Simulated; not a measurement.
Computed results, one entry a study.

```cif
data_baniau
_symmetry_space_group_name_H-M 'P-6m2'
_symmetry_Int_Tables_number 187
_cell_length_a 4.4349
_cell_length_b 4.4349
_cell_length_c 4.5773
_cell_angle_alpha 90.000
_cell_angle_beta 90.000
_cell_angle_gamma 120.000
_cell_volume 77.97
loop_
_atom_site_label
_atom_site_type_symbol
_atom_site_symmetry_multiplicity
_atom_site_Wyckoff_symbol
_atom_site_fract_x
_atom_site_fract_y
_atom_site_fract_z
_atom_site_occupancy
Ba1 Ba 1 a 0.00000 0.00000 0.00000 1
Au1 Au 1 d 0.33333 0.66667 0.50000 1
Ni1 Ni 1 f 0.66667 0.33333 0.50000 1
_calc_subject 'Electron–phonon scattering in BaNiAu in the AlB2 type'
_calc_method 'DFT PBE, scalar-relativistic, plane waves, PAW; PAW set soft_1'
_calc_program 'unnamed code'
_calc_settings_of_one_run 'cutoff 420 eV, 4×4×4 k-mesh, Methfessel-Paxton occupations, smearing width 0.2 eV, 8×8×8 scattering mesh, electron occupations off, 2×2×2 q-mesh, PAW set soft 1'
_calc_cost '7 runs, 16 min in all on 4 threads of Arm Neoverse V2, shared host (the runs of this entry)'
_calc_notes 'The structure was built from a prototype and need not be the compound’s stable phase. This run has no spin polarisation, although Ni can carry a moment. The program’s warnings: eigensolver not converged. No spin–orbit coupling, which matters for Au. The structure is a hand-built model. By the run’s own test, which takes the component that moves most, the resistivity at 300 K moves by 8 % between its two finest scattering meshes, so it is not converged. In the run quoted no mode is imaginary at the wavevectors of the 2×2×2 mesh; wavevectors off that mesh are interpolated. Only scattering by harmonic phonons counts; impurities, grain boundaries and thermal expansion are left out. The structure was built by hand as an ordered model, and its stability against other phases was not tested.'
_calc_run 'PBE, q 2×2×2, k 4×4×4, scattering 8×8×8'
_calc_coupling_constant_lambda '0.141'
_calc_log_mean_phonon_energy_omega_log '10.9 meV'
_calc_states_at_the_fermi_level '1.08 states/eV/spin/cell'
_calc_resistivity_at_300_k '14.3, 14.3, 35.8 μΩ cm (xx, yy, zz)'
_calc_drude_plasma_energy '3.60, 3.60, 2.55 eV (xx, yy, zz)'
_calc_resistivity_times_mean_free_path '15.1, 15.1, 46.6 × 10⁻¹⁶ Ω m² (xx, yy, zz)'
_calc_hall_coefficient_at_300_k '-50, -50, -7.5 (field along x, y, z) × 10⁻¹¹ m³/C'
_calc_change_between_its_two_finest_scattering_meshes 'λ 17 %, resistivity at 300 K 8 %'
_calc_time_of_that_run '74 s'
```

[Logs are printed without paths, hosts, clocks, repeated set-up lines and the standing remarks that a program may print on its own settings, such as how far it seeks lower states.]

[Hosts, paths, dates, database ids (printed as entryN), source tags and the programs' standing remarks are cut or masked in the printed files.]
